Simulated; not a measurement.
# Glassy 58SiO2-11Na2O-13BaO-18CaO (mol %) (102 atoms): where an added charge goes, part 2 of 4

Aim: add and remove one electron in glassy 58SiO2-11Na2O-13BaO-18CaO (mol %) (102 atoms), with atoms held and relaxed, and read trapping energy and localisation.

Kohn-Sham DFT, r2SCAN, PAW (set soft_2), plane waves.

The cell: 22 Si, 8 Na, 5 Ba, 7 Ca and 60 O. The quench rate of 50 K/ps is many orders above laboratory rates. The network of bonds at the start is that of the classical potential that made the cell. Sampling is at Γ alone, for a cell whose shortest periodic width is 11 Å. Spin–orbit coupling is left out.

So far. Step 2 (Single point at the start): The r.m.s. force at the start is 1.4 eV/Å. Step 3 (Relaxation): The relaxation converged after 14 steps, 9.42 eV below its start, with a largest force component of 0.032 eV/Å.

## 4. Single point at the relaxed geometry

The electronic structure is read at the final geometry, in a run of its own.

input.yaml

```yaml
crystal:
  lattice:
    - [11.39575, 0.0, 0.0]
    - [0.0, 11.39575, 0.0]
    - [0.0, 0.0, 11.39575]
  atoms:
    - { symbol: Si, position: [0.46739, 0.56552, 0.96435] }
    - { symbol: Si, position: [0.63461, 0.93109, 0.33777] }
    - { symbol: Si, position: [0.78734, 0.12059, 0.4823] }
    - { symbol: Si, position: [0.2268, 0.61699, 0.65855] }
    - { symbol: Si, position: [0.79912, 0.03581, 0.89227] }
    - { symbol: Si, position: [0.61764, 0.22727, 0.15619] }
    [... 90 atom lines left out ...]
    - { symbol: O, position: [0.08821, 0.21611, 0.05792] }
    - { symbol: O, position: [0.17004, 0.65249, 0.96753] }
    - { symbol: O, position: [0.09458, 0.30802, 0.59797] }
    - { symbol: O, position: [0.27969, 0.8766, 0.04926] }
    - { symbol: O, position: [0.68271, 0.90919, 0.20443] }
    - { symbol: O, position: [0.72953, 0.76326, 0.03552] }
kpoints:
  mp_grid: { grid: [1, 1, 1] }
hamiltonian:
  xc: r2scan
scf:
  occupations: { method: fixed }
output:
  forces: true
  stress: true
  populations: true
  dos:
    method: { smearing: { sigma: 0.1 } }
    de: 0.1
    projected: { site_lists: { Ba: [Ba], Ca: [Ca], Na: [Na], O: [O], Si: [Si] } }
  eigenvalues: true
  write_density: true
  write_potential: true
  volumetric_format: npy
  elf: true
```

On the command line:

```console
> dft run input.yaml --threads 4 --pin off --max-ram 8192MiB --backend cpu --events-out ev --progress --plain --runs-dir out
```

Numbers of over 12 decimals in the logs are rounded to 6 here.

Log:

```text
[...]
Crystal: 102 atoms, lattice volume = 1479.888 Å³
Basis set: ecut = 500 eV, 37529 PW (Γ), exchange–correlation on 360×360×360 points (64 copies of the dense FFT grid, shifted against one another)
Bands: 422, of which v1, the nominal top of the filled ones, is band 320 counted from 1 (319 counted from 0)
Symmetry: 1 space group operations
[...]
k-points: 1
[...]
SCF iter   1: F=—  HF=-102797.965430 eV  |F-HF|=—  |Δ(HF+E_count)|=         —  Δρ=8.20e-3  dr2=1.08e0  dr2_τ=6.64e0  ethr=1.77e-3  ⟨swp⟩=5.0  Hψ=1586  notcnv=0  defer=100
[...]
SCF iter  10: F=-102800.718656 eV  HF=-102800.718656 eV  |F-HF|=1.13e-8  |Δ(HF+E_count)|=   1.27e-7  Δρ=2.22e-6  dr2=6.41e-8  dr2_τ=8.37e-9  ethr=1.56e-11  ⟨swp⟩=24.0  Hψ=4241  notcnv=0
SCF 1 converged in 10 iterations: F = -102800.718656 eV  dr2 = 6.41e-8
[...]
SCF converged after 10 iterations
Free energy (F): -102800.718656 eV
[...]
Internal energy: -102800.718656 eV  (E = F + TS)
E sigma→0 (E₀):  -102800.718656 eV
Fermi energy:    4.717120 eV
[...]
--- Forces (eV/Å), atoms counted from 1 ---
  atom   1  Si     0.01036717    -0.00258194    -0.00091534
  atom   2  Si     0.00775697    -0.00354831    -0.00524484
  atom   3  Si    -0.02985491     0.00912457    -0.00167381
  atom   4  Si     0.00728732     0.01544012    -0.00719937
  atom   5  Si     0.02209700     0.00201248    -0.00081475
  atom   6  Si     0.03216702     0.01425899     0.01399140
  atom   7  Si     0.00942772    -0.00291713    -0.00030277
  atom   8  Si     0.00424244     0.00222192     0.00493391
  atom   9  Si     0.00889653    -0.00482269    -0.02834516
  atom  10  Si     0.00685278    -0.01683942    -0.01433190
  atom  11  Si     0.01579654    -0.00042996     0.00208338
  atom  12  Si     0.00269914    -0.00707895    -0.00408641
  atom  13  Si    -0.00446201    -0.00600965     0.00243728
  atom  14  Si     0.01489036     0.00638111    -0.00539387
[...]
atom 101  O     -0.01248506     0.00199685     0.00370577
  atom 102  O     -0.00919846     0.00193952     0.00707557
  max |Σ_I F_I| component: 3.80e-4 eV/Å
--- Stress (GPa, compression-positive) ---
       -2.324486       1.404263       0.412531
        1.404263      -0.370169       0.861927
        0.412531       0.861928      -0.689842
  P = ⅓ Tr σ = -1.1282 GPa (-11.282 kbar)
--- Band table (eV) ---
[...]
--- Löwdin populations: 102 sites ---
  site symbol       q [e]
     0     Si      2.2572
     1     Si      2.1913
     2     Si      2.3440
[...]
101      O      6.8193
  spilling = 0.012631 (of n_electrons = 640.000000)
```

It took 68 s on 4 threads of Arm Neoverse V2, shared host; peak memory 4.5 GiB.

Read from the output:

```
free energy                                      : -102800.7187 eV
free energy per atom                             : -1007.8502 eV/atom
SCF cycles                                       : 10
pressure                                         : -1.128 GPa
r.m.s. force component                           : 0.0094 eV/Å
longest force                                    : 0.0385 eV/Å
Fermi energy                                     : 4.717 eV
gap (highest filled to lowest empty level) : 3.648 eV
spilling of the projection                       : 0.01263
```

Löwdin charges by element (they lack the spilled electrons, 0.079 e an atom on average):

| element | coordination | atoms | mean charge (e) | spread | least | most |
| --- | --- | --- | --- | --- | --- | --- |
| Ba | all | 5 | 1.87 | 0.0039 | 1.86 | 1.87 |
| Ca | all | 7 | 1.76 | 0.0232 | 1.73 | 1.81 |
| Na | all | 8 | 0.793 | 0.0131 | 0.777 | 0.814 |
| O | all | 60 | -0.957 | 0.106 | -1.37 | -0.819 |
| Si | all | 22 | 1.70 | 0.0537 | 1.59 | 1.81 |

States in the cell by windows of 1 eV, zero at the Fermi level; the larger projections on atomic orbitals stand beside the total:

| from (eV) | to (eV) | total | O p | Si p | Ba p |
| --- | --- | --- | --- | --- | --- |
| -14 | -12 | 0.0 | 0.0 | 0.0 | 0.0 |
| -12 | -11 | 22.8 | 0.8 | 0.1 | 21.6 |
| -11 | -10 | 10.3 | 2.4 | 0.2 | 6.7 |
| -10 | -9 | 12.6 | 8.5 | 0.9 | 0.1 |
| -9 | -8 | 10.7 | 7.6 | 1.1 | 0.0 |
| -8 | -7 | 19.7 | 14.8 | 3.1 | 0.1 |
| -7 | -6 | 13.2 | 10.2 | 2.3 | 0.0 |
| -6 | -5 | 25.8 | 20.4 | 2.6 | 0.1 |
| -5 | -4 | 58.1 | 48.4 | 4.4 | 0.2 |
| -4 | -3 | 58.9 | 52.7 | 2.3 | 0.2 |
| -3 | -2 | 68.7 | 63.6 | 1.6 | 0.2 |
| -2 | -1 | 68.6 | 64.7 | 1.2 | 0.2 |
| -1 | 0 | 18.8 | 17.9 | 0.1 | 0.1 |
| 0 | 1 | 1.9 | 1.7 | 0.0 | 0.0 |
| 1 | 3 | 0.0 | 0.0 | 0.0 | 0.0 |
| 3 | 4 | 2.0 | 0.0 | 0.0 | 0.0 |
| 4 | 5 | 2.7 | 0.2 | 0.1 | 0.0 |

With fixed occupations the program's Fermi level is the highest filled level; weight inside the gap is the broadening of levels at its edges.

Between -26 and -14 eV lie 211 more states.

The stored curve holds about 601 of the 640 electrons; the rest, give or take the few that broadening carries across the Fermi level, lie in deeper levels below its range.

The levels nearest the highest filled one (over half full), pooled over k-points and spins:

| level less the highest filled one (eV) | occupation |
| --- | --- |
| -0.834 | 2 |
| -0.748 | 2 |
| -0.690 | 2 |
| -0.282 | 2 |
| -0.0974 | 2 |
| 0 | 2 |
| 3.65 | 0 |
| 4.66 | 0 |
| 5.00 | 0 |
| 5.07 | 0 |
| 5.11 | 0 |
| 5.22 | 0 |

Electrostatic potential energy in the ab plane at fractional z = 0.466, with atoms of Si and Ba and Ca and O within 0.2 Å of it. With pseudopotentials it is smooth inside the atoms' cores, unlike the true potential.

Ten even steps from '_' (-36 eV) to '@' (11 eV), each cell a mean:
```
++**%%@@@@@@@@@@%%##****##%%@@@@@@@@@@@@@@@@@@@@@@@@@@@@@@@@%%**
__--##@@@@@@@@@@%%**++++**##%%@@@@@@@@@@@@@@@@@@@@@@@@@@@@@@##::
--++%%@@@@@@@@@@%%##**++**%%@@@@@@@@@@@@@@@@@@@@@@@@@@@@@@@@%%++
%%%%@@@@@@@@@@@@@@%%%%%%%%%%@@@@@@%%%%%%%%##%%@@@@@@@@@@@@@@@@%%
@@@@@@@@@@@@@@@@@@@@@@@@@@@@%%%%%%##******++##@@@@@@@@@@@@@@@@@@
%%@@@@@@@@@@@@@@@@@@@@@@@@++..::++::__..==##%%@@@@@@@@@@@@**--==
##@@@@@@@@@@@@@@@@@@@@@@%%==__..==::____==##%%@@@@@@@@@@%%==__..
%%@@@@@@@@@@@@@@@@@@@@@@@@%%######**==++##%%@@%%%%##%%%%%%##++**
@@@@@@@@@@@@@@@@@@@@@@@@@@@@@@@@@@@@%%%%##%%%%%%**++**##%%%%%%%%
@@@@@@@@@@@@@@%%%%%%@@@@@@@@@@@@@@@@@@%%**##%%##**++**##%%@@@@@@
@@@@@@@@@@@@%%**++++##%%@@@@@@@@@@@@@@@@@@@@@@%%######%%@@@@@@@@
@@@@@@@@@@@@##--__..++%%@@@@@@@@@@@@@@@@@@@@@@@@%%%%%%@@@@@@@@@@
##%%@@@@@@@@##==::--**%%@@@@@@%%##****##%%@@@@@@@@@@@@@@@@%%%%##
..==##@@@@@@%%######%%%%@@@@%%**--::..--**%%%%@@@@@@@@@@%%##++::
____++%%@@@@@@@@@@%%##**%%@@##--________--##%%@@@@@@@@@@%%**..__
__::**%%@@@@@@%%%%@@%%%%@@@@##--________--##%%@@@@@@@@@@%%##--__
++##%%@@@@%%##**++##%%@@@@@@%%**--....--**%%@@@@@@@@@@@@@@%%##++
%%@@@@@@@@##==..__::**%%@@@@@@%%##****##%%%%@@@@@@%%++++%%@@@@%%
@@@@@@@@@@##--____..**%%@@%%%%@@@@@@@@@@@@@@@@@@%%##--==%%@@@@@@
@@@@@@@@@@%%**==--++%%@@##--::**@@@@@@@@@@@@%%**==----**@@@@@@@@
@@@@@@@@@@@@%%%%%%%%@@@@##--::**@@@@@@@@@@@@##--______==%%@@@@@@
@@@@@@@@**==**@@@@@@@@@@@@%%%%@@@@@@@@@@@@@@%%==______==%%@@@@@@
@@@@@@%%..__..##@@@@@@@@@@@@@@@@@@@@@@@@@@@@%%##++==++##%%@@@@@@
@@@@@@@@==::==%%@@%%%%%%%%@@@@@@@@@@@@@@@@@@@@%%%%%%@@@@@@@@@@@@
```
Columns run along a (11.4 Å; values clipped at the 3rd and 97th percentile), rows up along b (11.4 Å). Atoms in or near the plane, at fractional coordinates: Si at (0.79, 0.12), Ba at (0.55, 0.36), Ca at (0.99, 0.38), O at (0.16, 0.05).

ELF in the ab plane at fractional z = 0.466, with atoms of Si and Ba and Ca and O within 0.2 Å of it. It is the smooth field of the valence electrons, not physical close to the nuclei.

Values, 13 rows by 16 columns, each cell a mean:
```
0.48 0.17 0.52 0.31 0.36 0.79 0.51 0.06 0.08 0.05 0.15 0.21 0.07 0.20 0.24 0.29
0.37 0.08 0.03 0.06 0.27 0.60 0.37 0.06 0.04 0.19 0.51 0.45 0.11 0.01 0.04 0.23
0.38 0.06 0.07 0.32 0.21 0.09 0.44 0.67 0.38 0.41 0.79 0.72 0.23 0.13 0.56 0.63
0.64 0.09 0.02 0.11 0.11 0.16 0.75 0.75 0.64 0.18 0.36 0.18 0.04 0.20 0.73 0.74
0.30 0.04 0.02 0.04 0.09 0.06 0.27 0.44 0.23 0.61 0.70 0.23 0.41 0.22 0.26 0.48
0.05 0.25 0.31 0.21 0.52 0.31 0.04 0.01 0.12 0.58 0.72 0.24 0.32 0.19 0.29 0.20
0.12 0.46 0.59 0.28 0.31 0.27 0.12 0.07 0.33 0.29 0.16 0.04 0.01 0.11 0.26 0.15
0.77 0.23 0.19 0.17 0.50 0.70 0.49 0.44 0.69 0.67 0.70 0.11 0.01 0.02 0.20 0.76
0.75 0.19 0.04 0.11 0.32 0.62 0.39 0.50 0.53 0.51 0.77 0.11 0.29 0.42 0.23 0.73
0.08 0.04 0.11 0.73 0.75 0.20 0.23 0.29 0.45 0.55 0.22 0.10 0.63 0.80 0.62 0.13
0.02 0.04 0.10 0.52 0.64 0.27 0.78 0.80 0.45 0.03 0.08 0.15 0.47 0.70 0.46 0.08
0.05 0.44 0.68 0.55 0.15 0.22 0.70 0.74 0.38 0.02 0.09 0.28 0.18 0.28 0.36 0.15
0.05 0.59 0.73 0.77 0.25 0.15 0.14 0.11 0.04 0.04 0.34 0.62 0.31 0.49 0.69 0.27
```
Columns run along a (11.4 Å), rows up along b (11.4 Å). Atoms in or near the plane, at fractional coordinates: Si at (0.79, 0.12), Ba at (0.55, 0.36), Ca at (0.99, 0.38), O at (0.16, 0.05).

Filled and empty levels are parted by 3.65 eV (at Γ alone); a semilocal functional tends to put such gaps too low. In a disordered cell it changes from sample to sample, and tail or defect levels can set it. Mean Löwdin charges: Ba +1.87, Ca +1.76, Na +0.79, O -0.96, Si +1.70 e (they miss 1.3 % of the electrons, so they add up to more than the cell's charge).

## 5. An extra electron, atoms held

The electron count changes by one with the atoms held: a vertical process, on a uniform background, with spin and a narrow Fermi–Dirac smearing. Its energy against the neutral cell hangs on the program's zero of potential.

input.yaml

```yaml
crystal:
  lattice:
    - [11.39575, 0.0, 0.0]
    - [0.0, 11.39575, 0.0]
    - [0.0, 0.0, 11.39575]
  atoms:
    [... the 102 atom lines of step 4 ...]
total_charge: -1
kpoints:
  mp_grid: { grid: [1, 1, 1] }
hamiltonian:
  xc: r2scan
scf:
  occupations: { method: fermi_dirac, width: 0.01 }
  lower_state_search: "off"
output:
  forces: true
  stress: true
  populations: true
  dos:
    method: { smearing: { sigma: 0.08 } }
    de: 0.1
    projected: { site_lists: { Ba: [Ba], Ca: [Ca], Na: [Na], O: [O], Si: [Si] } }
  eigenvalues: true
  write_density: true
  write_potential: true
  volumetric_format: npy
magnetization:
  spin_polarized: true
  initial_magnetization: 1
```

Log:

```text
[...]
Crystal: 102 atoms, lattice volume = 1479.888 Å³
Basis set: ecut = 500 eV, 37529 PW (Γ), exchange–correlation on 360×360×360 points (64 copies of the dense FFT grid, shifted against one another)
Bands: 423, of which v1, the nominal top of the filled ones, is band 321 counted from 1 (320 counted from 0)
Symmetry: 1 space group operations
[...]
k-points: 1
[...]
Starting moments: Σ|m| = 1 μB on 102 of 102 sites
[...]
SCF iter   1: F=-102670.925285 eV  HF=-102844.444726 eV  |F-HF|=1.74e2  |Δ(HF+E_count)|=         —  Δρ=4.27e-2 (↑4.09e-2 ↓4.27e-2)  dr2=2.24e2  dr2_τ=2.94e0  dr2_m=4.41e-1  M=1.000 μB ∫|m|=1.071 μB  β_m=1.00  ethr=3.10e-3  ⟨swp⟩=10.0  Hψ=4715  notcnv=0  defer=110
[...]
spin=Collinear: Resta preconditioning applied to the charge; magnetization (m = ρ↑ − ρ↓) channel mixes plain (no charge-response kernel on spin).
SCF iter   2: F=-102757.445532 eV  HF=-102812.795786 eV  |F-HF|=5.54e1  |Δ(HF+E_count)|=         —  Δρ=2.76e-2 (↑2.61e-2 ↓2.76e-2)  dr2=8.48e1  dr2_τ=4.79e-1  dr2_m=3.24e-1  M=0.017 μB ∫|m|=0.256 μB  β_m=0.30  ethr=3.10e-3  ⟨swp⟩=3.0  Hψ=1648  notcnv=0  defer=192
[...]
spin=Collinear: Kerker preconditioning applied to the charge; magnetization (m = ρ↑ − ρ↓) channel mixes plain (no charge-response kernel on spin).
SCF iter   3: F=-102766.407832 eV  HF=-102808.328857 eV  |F-HF|=4.19e1  |Δ(HF+E_count)|=    4.47e0  Δρ=2.07e-2 (↑2.00e-2 ↓2.07e-2)  dr2=6.09e1  dr2_τ=1.72e-1  dr2_m=1.75e-1  M=0.076 μB ∫|m|=0.240 μB  β_m=0.30  ethr=3.10e-3  ⟨swp⟩=2.0  Hψ=994  notcnv=0  defer=192  κ⁻¹=1.0e0(r=1)
[...]
SCF iter   9: F=-102792.134555 eV  HF=-102792.482524 eV  |F-HF|=3.48e-1  |Δ(HF+E_count)|=   3.50e-2  Δρ=2.12e-3 (↑2.12e-3 ↓2.08e-3)  dr2=5.97e-1  dr2_τ=3.73e-3  dr2_m=6.28e-3  M=0.973 μB ∫|m|=1.010 μB  β_m=0.66  ethr=1.60e-4  ⟨swp⟩=4.0  Hψ=690  notcnv=0  defer=194
[...]
spin-set hold released at iteration 9 (site moments contracting): the magnetisation degrees of freedom join the quasi-Newton model from the next iteration; the mixer history was flushed
SCF iter  10: F=-102792.183743 eV  HF=-102792.498256 eV  |F-HF|=3.15e-1  |Δ(HF+E_count)|=   1.57e-2  Δρ=1.57e-3 (↑1.57e-3 ↓1.51e-3)  dr2=5.16e-1  dr2_τ=1.95e-3  dr2_m=1.70e-3  M=0.999 μB ∫|m|=1.044 μB  β_m=1.20  ethr=9.31e-5  ⟨swp⟩=4.0  Hψ=680  notcnv=0  defer=194  κ⁻¹=1.0e0(r=1)
[...]
SCF iter  26: F=-102792.427836 eV  HF=-102792.427837 eV  |F-HF|=1.46e-8  |Δ(HF+E_count)|=   4.19e-9  Δρ=4.40e-7 (↑4.40e-7 ↓4.24e-7)  dr2=9.47e-9  dr2_τ=1.73e-10  dr2_m=1.62e-10  M=1.000 μB ∫|m|=1.047 μB  ethr=5.99e-12  ⟨swp⟩=6.0  Hψ=4861  notcnv=0
SCF 1 converged in 26 iterations: F = -102792.427836 eV  dr2 = 9.47e-9
[...]
this state was not tested for a lower state beside it, because the mixer in use, unlike msr1, does not test its closes by its own steps (another_mixer; see scf.mixing.algorithm and scf.lower_state_search)
SCF converged after 26 iterations
Magnetization: 0.9997 μB (320.9999 up, 320.0001 down)
Absolute magnetization: 1.0495 μB (∫|ρ↑−ρ↓|, with the PAW one-centre terms)
[...]
Per-site moments (μB) at R_I (Å): [(0.000785463, 0.654302), (0.000688372, 0.662253), (0.000396668, 0.658662), (0.000345605, 0.655069), (0.000422783, 0.648134), [...]
Free energy (F): -102792.427836 eV
[...]
Internal energy: -102792.427810 eV  (E = F + TS)
E sigma→0 (E₀):  -102792.427823 eV
Entropy (-TS):   -0.000027 eV (-0.000 meV/atom)
Fermi energy:    8.326645 eV
[...]
--- Forces (eV/Å), atoms counted from 1 ---
  atom   1  Si     0.21834135    -0.10203376    -0.23684992
  atom   2  Si     0.09544799    -0.03591526     0.02013230
  atom   3  Si     0.00026151     0.10096418     0.09036388
  atom   4  Si    -0.09133099    -0.02038185     0.08193217
  atom   5  Si     0.00361311     0.05119164    -0.10726930
  atom   6  Si     0.07381240     0.08375494    -0.12055231
  atom   7  Si    -0.02711632    -0.01361355     0.05175244
  atom   8  Si    -0.06823128    -0.24598557     0.07145810
  atom   9  Si     0.14964505     0.02693912    -0.15924797
  atom  10  Si     0.02311773    -0.08120288    -0.10643571
  atom  11  Si    -0.00990938    -0.18304980    -0.20678690
  atom  12  Si     0.06226207     0.31585201     0.06748426
  atom  13  Si    -0.17432760    -0.18346688     0.16326560
  atom  14  Si     0.11776772    -0.11580791    -0.11600914
[...]
atom 101  O     -0.04775531     0.04383371     0.05392326
  atom 102  O     -0.08976162     0.07161503     0.07518567
  max |Σ_I F_I| component: 1.52e-4 eV/Å
--- Stress (GPa, compression-positive) ---
       -2.370820       1.425896       0.428680
        1.425897      -0.470830       0.834309
        0.428680       0.834309      -0.796107
  P = ⅓ Tr σ = -1.2126 GPa (-12.126 kbar)
--- Band table (eV) ---
[...]
--- Löwdin populations: 102 sites ---
  site symbol       q [e]    m [muB]
     0     Si      2.2653     0.0036
     1     Si      2.1971     0.0038
     2     Si      2.3474     0.0027
[...]
101      O      6.8204     0.0038
  spilling = 0.012800 (of n_electrons = 641.000000)
```

Run time: 5.9 min. Hardware: 4 threads; peak memory 6.5 GiB; 23 min of CPU time.

The program notes that the stability of the SCF solution was not settled.

An extra electron, atoms held: the energy stands 8.29 eV above that of the reference, with a moment of 1.00 μB.

The levels nearest the highest filled one (over half full), pooled over k-points and spins:

| level less the highest filled one (eV) | occupation |
| --- | --- |
| -3.65 | 1 |
| -3.57 | 1 |
| -3.56 | 1 |
| 0 | 1 |
| 0.178 | 0 |
| 0.905 | 0 |
| 1.38 | 0 |
| 1.39 | 0 |

Spin density in the ab plane at fractional z = 0.466, with atoms of Si and Ba and Ca and O within 0.2 Å of it.

Values in units of 1e-3 e/Å³, 13 rows by 16 columns, each cell a mean:
```
 0.1  0.3  0.2  0.1  0.0  0.0  0.4  0.6  0.7  1.0  0.8  0.3  0.3  0.4  0.4  0.2
 0.3  0.7  0.6  0.3  0.0  0.0  0.1  0.4  0.7  0.6  0.2  0.1  0.4  0.7  0.6  0.3
 0.3  0.6  0.5  0.3  0.1  0.1  0.0  0.1  0.3  0.2  0.1  0.1  0.4  0.5  0.1  0.1
 0.0  0.4  0.4  0.3  0.3  0.2  0.1  1.0  0.1  0.4  0.4  0.3  0.6  0.4  0.3  1.1
 0.7  0.4  0.3  0.4  0.4  0.3  0.1  0.1  0.3  0.3 -0.1  0.1  0.1  0.1  0.2  0.5
 0.8  0.3  0.2  0.4  0.4  0.2  0.3  0.3  0.3  0.1  0.0  0.5  0.9  0.6  0.7  1.1
 0.3  0.1  0.0  0.3  0.1  0.1  0.2  0.3  0.1  0.1  0.7  1.6  2.0  1.5  1.0  0.7
 0.2  0.0  0.1  0.3  0.1 -0.1  0.1  0.1  0.5  0.7  0.5  1.7  1.8  1.5  0.8  0.3
 0.1  0.1  0.1  0.1  0.0  0.0  0.2  0.1  0.2  0.8  0.3  1.0  0.9  0.5  0.3  0.4
 0.3  0.3  0.2  0.1  0.4  0.1  0.2  0.1  0.0  0.1  0.3  0.5  0.1  1.1  0.1  0.2
 0.4  0.3  0.2  0.3  0.1  0.0  0.0  0.0  0.1  0.3  0.4  0.5  0.1  0.4  0.1  0.4
 0.3  0.1  0.2  0.0  0.2  0.1  0.0  0.1  0.1  0.3  0.3  0.3  0.2  0.3  0.3  0.3
 0.2  0.1  1.1 -0.1  0.0  0.1  0.3  0.3  0.4  0.5  0.3  0.0  0.0  0.1  0.0  0.2
```
Columns run along a (11.4 Å), rows up along b (11.4 Å). Atoms in or near the plane, at fractional coordinates: Si at (0.79, 0.12), Ba at (0.55, 0.36), Ca at (0.99, 0.38), O at (0.16, 0.05).

(Continued in part 3 of 4.)

[Logs are printed without paths, hosts, clocks, repeated set-up lines and the standing remarks that a program may print on its own settings, such as how far it seeks lower states.]

[Hosts, paths, dates, database ids (printed as entryN), source tags and the programs' standing remarks are cut or masked in the printed files.]
